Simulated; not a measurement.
**From PBE to G0W0: TeMoS (2H monolayer (Janus))**

How far does one-shot GW move the PBE gap of TeMoS (2H monolayer (Janus))?

Method: PBE, then G0W0 on it, plane waves, PAW.

Most raw output is cut from this account.

## 1. The starting structure

The cell holds 3 atoms: 1 Mo, 1 S and 1 Te. Its edges and angles: a = 3.367 Å, b = 3.367 Å, c = 30.000 Å, α = 90.0°, β = 90.0°, γ = 120.0°. Vacuum lies along c.

The structure was relaxed with PBE. The runs that relaxed it are not among those shown. Spin-orbit coupling is left out unless a step names it. The default PAW set here is soft_2. Its files were made with PBE. The Coulomb interaction is cut off across the vacuum.

## 2. The PBE band structure

Levels along a band path, at the cheap level, show where the edges lie and whether the meshes to come will hold them.

This step: DFT, PBE, plane waves, PAW.

File input.yaml:

```yaml
crystal:
  lattice:
    - [3.3671754282, 0.0, 0.0]
    - [-1.6835877141, 2.9160594598, 0.0]
    - [0.0, 0.0, 30.0]
  atoms:
    - { symbol: Mo, position: [0.3333333333, 0.6666666667, 0.5072013274] }
    - { symbol: S, position: [0.6666666667, 0.3333333333, 0.5562519844] }
    - { symbol: Te, position: [0.6666666667, 0.3333333333, 0.4437480156] }
  periodic: [true, true, false]
kpoints:
  mp_grid: { grid: [6, 6, 1] }
  band_path:
    path:
      - [0, 0, 0]
      - [0.5, 0, 0]
      - [0.3333333333333, 0.3333333333333, 0]
      - [0, 0, 0]
    npoints: 10
hamiltonian:
  xc: pbe
scf:
  occupations: { method: fermi_dirac, width: 0.02 }
  n_extra_bands: 5
output:
  eigenvalues: true
  write_density: true
  write_potential: true
  elf: true
  volumetric_format: npy
```

Command:

```sh
$ dft run input.yaml --threads 3 --pin off --max-ram 92160MiB --backend cuda --events-out ev --progress --plain --runs-dir out --devices 1 --max-vram 13GiB
```

Wall time 10 s (1 × NVIDIA H100 80GB HBM3 (shared by 6 runs) with 3 threads of AMD EPYC 7R13 (Zen 3), shared host); peak memory 1 GiB; 11 s of CPU time.

This step gave:

```
filled bands                    : 18
gap                             : 0.9996 eV
valence top at                  : Γ
conduction bottom at            : K
least direct gap                : 1.401 eV
cell height                     : 30.00 Å
thickness between outer atoms   : 3.375 Å
ionisation potential (top face) : 5.848 eV
electron affinity (top face)    : 4.848 eV
```

The gap is indirect, with the least direct gap 0.40 eV higher.

The electronic bands at the labelled points (eV, zero at the top of the highest nominally filled band):

| point | band 15 | band 16 | band 17 | band 18 | band 19 | band 20 | band 21 | band 22 |
| --- | --- | --- | --- | --- | --- | --- | --- | --- |
| Γ | -2.54 | -1.06 | -1.06 | 0.00 | 2.44 | 2.44 | 3.48 | 3.48 |
| halfway | -2.74 | -1.86 | -1.23 | -0.67 | 1.31 | 2.05 | 2.53 | 3.41 |
| M | -3.10 | -2.08 | -0.80 | -0.71 | 1.53 | 1.68 | 3.04 | 3.66 |
| halfway | -3.22 | -2.46 | -2.02 | -0.44 | 1.31 | 2.04 | 2.72 | 3.42 |
| K | -3.49 | -3.17 | -2.12 | -0.40 | 1.00 | 2.08 | 2.73 | 4.02 |
| halfway | -3.07 | -1.86 | -1.63 | -0.54 | 1.12 | 1.80 | 2.33 | 3.43 |
| Γ | -2.54 | -1.06 | -1.06 | 0.00 | 2.44 | 2.44 | 3.48 | 3.48 |

ELF in the ca plane at fractional y = 0.333, with atoms of S and Te within 0.2 Å of it. It is the smooth field of the valence electrons, not physical close to the nuclei.

Ten even steps from '0' (0.00) to '9' (0.94), each cell a mean:
```
00000000135776544552126888886310000000000000
00000001257875212453247757998631000000000000
00000001368974000343257404999741000000000000
00000001368974101443247635999641000000000000
00000000246886433553237888997520000000000000
00000000013566555542224677753100000000000000
00000000000123444322321233210000000000000000
00000000000012233212321121000000000000000000
00000000001345555532222455431000000000000000
```
Columns run along c (16.0 Å, from fractional 0.27 to 0.80 of the cell), rows up along a (3.4 Å). Atoms in or near the plane, at fractional coordinates: S at (0.56, 0.67), Te at (0.44, 0.67).

Valence density in the ca plane at fractional y = 0.333, with atoms of S and Te within 0.2 Å of it. It is the smooth field of the valence electrons, not physical close to the nuclei.

Ten steps, logarithmic in the rise over the least value, from '0' (0 e/Å³) to '9' (15 e/Å³), each cell a mean:
```
00000000000113444322223333210000000000000000
00000000000124787422123444421000000000000000
00000000000136998532124423431000000000000000
00000000000135898532123434421000000000000000
00000000000123565322223444320000000000000000
00000000000012333222222332210000000000000000
00000000000001122222332211000000000000000000
00000000000001111122332111000000000000000000
00000000000011222222222221100000000000000000
```
Columns run along c (16.0 Å, from fractional 0.27 to 0.80 of the cell), rows up along a (3.4 Å). Atoms in or near the plane, at fractional coordinates: S at (0.56, 0.67), Te at (0.44, 0.67).

## 3. The quasiparticle correction

Now the one-shot GW correction: screening in the RPA, then the self-energy of the levels asked for.

This step: G0W0 on PBE, plane waves, PAW.

input.yaml, the sections that differ from step 2:

```yaml
kpoints:
  mp_grid: { grid: [9, 9, 1] }
scf:
  occupations: { method: fixed }
  convergence: { dr2_threshold: 1.0e-10 }
gw:
  n_empty_bands: 771
  ecut_chi: 110.0
  qp_bands: [v2, c2]
  qp_kpoints: band_edges
  screening: { model: contour_deformation }
# crystal, hamiltonian: as in step 2
# output: removed
```

The job ended after 5.1 min (1 × NVIDIA H100 80GB HBM3 (shared by 6 runs) with 3 threads; peak memory 3.4 GiB; 8.6 min of CPU time).

This step gave:

* bands summed: 789
* plane waves in the screening matrix: 741
* q-points in the mesh: 81
* G0W0 gap on the mesh: 1.718 eV
* k of the valence top: 0, 0, 0
* k of the conduction bottom: 0.3333, 0.3333, 0
* starting gap on the mesh: 0.9997 eV
* Z at the valence top: 0.6963
* Z at the conduction bottom: 0.6891
* least direct G0W0 gap on the computed points: 2.007 eV

The gap on the mesh goes from 1.00 eV to 1.72 eV, a correction of +0.72 eV. Between the two edge states, bare exchange in place of the xc potential would open the gap by 5.10 eV, and correlation takes back 4.38 eV.

Limits: finite bands, cutoff and mesh; coarse mesh for a sheet; no spin-orbit coupling. v1 is the top filled band, c1 the lowest empty one. The levels before and after the correction (eV, zero at the valence-band top of each column):

|  | conduction bottom | valence top |
| --- | --- | --- |
| Kohn-Sham | 1.00 | 0.00 |
| G0W0 | 1.72 | 0.00 |

|  | level | occupation | energy (eV) |
| --- | --- | --- | --- |
| Kohn-Sham | Γ v2 | 2 | -1.062 |
| Kohn-Sham | Γ v1 | 2 | 0.000 |
| Kohn-Sham | Γ c1-c2 | 0 | 2.444 |
| Kohn-Sham | (0.333 0.333 0) v2 | 2 | -2.117 |
| Kohn-Sham | (0.333 0.333 0) v1 | 2 | -0.402 |
| Kohn-Sham | (0.333 0.333 0) c1 | 0 | 1.000 |
| Kohn-Sham | (0.333 0.333 0) c2 | 0 | 2.076 |
| G0W0 | Γ v2 | 2 | -0.954 |
| G0W0 | Γ v1 | 2 | 0.000 |
| G0W0 | Γ c1-c2 | 0 | 3.087 |
| G0W0 | (0.333 0.333 0) v2 | 2 | -2.294 |
| G0W0 | (0.333 0.333 0) v1 | 2 | -0.289 |
| G0W0 | (0.333 0.333 0) c1 | 0 | 1.718 |
| G0W0 | (0.333 0.333 0) c2 | 0 | 2.755 |

How the two edges are built up, in eV (the quasiparticle level is the starting level plus Σx plus Σc less Vxc):

| run | edge | start | Σx | Σc | Vxc | Z | QP |
| --- | --- | --- | --- | --- | --- | --- | --- |
| G0W0 | valence top | -5.11 | -18.00 | 0.64 | -17.16 | 0.70 | -5.31 |
| G0W0 | conduction bottom | -4.11 | -15.71 | -3.74 | -19.97 | 0.69 | -3.59 |

## 4. What spin-orbit coupling does to the gap

The many-body steps leave out spin-orbit coupling, so its effect is taken from a two-component run, with twice the bands.

This step: DFT, PBE with spin-orbit coupling, plane waves, PAW.

input.yaml, the sections that differ from step 3:

```yaml
kpoints:
  mp_grid: { grid: [9, 9, 1] }
  band_path:
    path:
      - [0, 0, 0]
      - [0.5, 0, 0]
      - [0.3333333333333, 0.3333333333333, 0]
      - [0, 0, 0]
    npoints: 10
scf:
  occupations: { method: fermi_dirac, width: 0.02 }
  n_extra_bands: 10
magnetization:
  noncollinear: true
  spin_orbit: true
output:
  eigenvalues: true
  write_density: true
  write_potential: true
  elf: true
  volumetric_format: npy
# crystal, hamiltonian: as in step 3
# gw: removed
```

Elapsed: 18 s, on 1 × NVIDIA H100 80GB HBM3 (shared by 6 runs) with 3 threads; peak memory 1.4 GiB.

Numbers from this step:

```yaml
filled_bands: 36
gap: 0.9814 eV
valence_top_at: k = (0.050, 0.000, 0.000)
conduction_bottom_at: K
least_direct_gap: 1.289 eV
cell_height: 30.00 Å
thickness_between_outer_atoms: 3.375 Å
ionisation_potential_top_face: 5.843 eV
electron_affinity_top_face: 4.861 eV
```

The gap stands −0.02 eV against PBE.

With spin-orbit coupling the PBE gap goes from 1.000 eV to 0.981 eV, a change of −0.018 eV, read at the same corners and edge points and on the mesh. Added to the G0W0 gap, 1.718 eV, it gives 1.700 eV.

## 5. What came out

| Item | Value |
| --- | --- |
| PBE gap | 1.00 eV, indirect |
| G0W0 gap on the mesh | 1.72 eV, from k = Γ to k = (0.333, 0.333, 0.000) |
| with the spin-orbit change | 1.70 eV |
| GW settings | 9×9×1 mesh, 771 empty bands, screening to 110 eV |
| known limits | not at the basis limit; coarse mesh for a sheet |

What this shows: The correction moves the gap on the mesh from 1.00 eV to 1.72 eV (+0.72 eV): the valence edge shifts by −0.20 eV and the conduction edge by +0.52 eV on the run's own scale; in a sheet such absolute shifts are far from their band limit. Z is 0.70 and 0.69 at the edges. The GW step took 5.1 min, about 30 times the 10 s of the PBE step. Bands and cutoff are finite, so the gap is not at the basis limit. The miss can reach some tenths of an eV and take either sign; the mesh is an error of its own. The mesh in the plane is coarse for a sheet; gap and any exciton binding can still move on denser ones.

[Paths, hosts, dates, memory and timing lines, banners, echoed tables and standing remarks are left out of the program output.]

[Logs are printed without paths, hosts, clocks, repeated set-up lines and the standing remarks that a program may print on its own settings, such as how far it seeks lower states.]

[Runs of the session that timed out or met a known fault of the program may be left out.]

[Cells called generated may have been cut or substituted from an entry of the Crystallography Open Database or the Materials Project.]

[Hosts, paths, dates, database ids (printed as entryN), source tags and the programs' standing remarks are cut or masked in the printed files.]
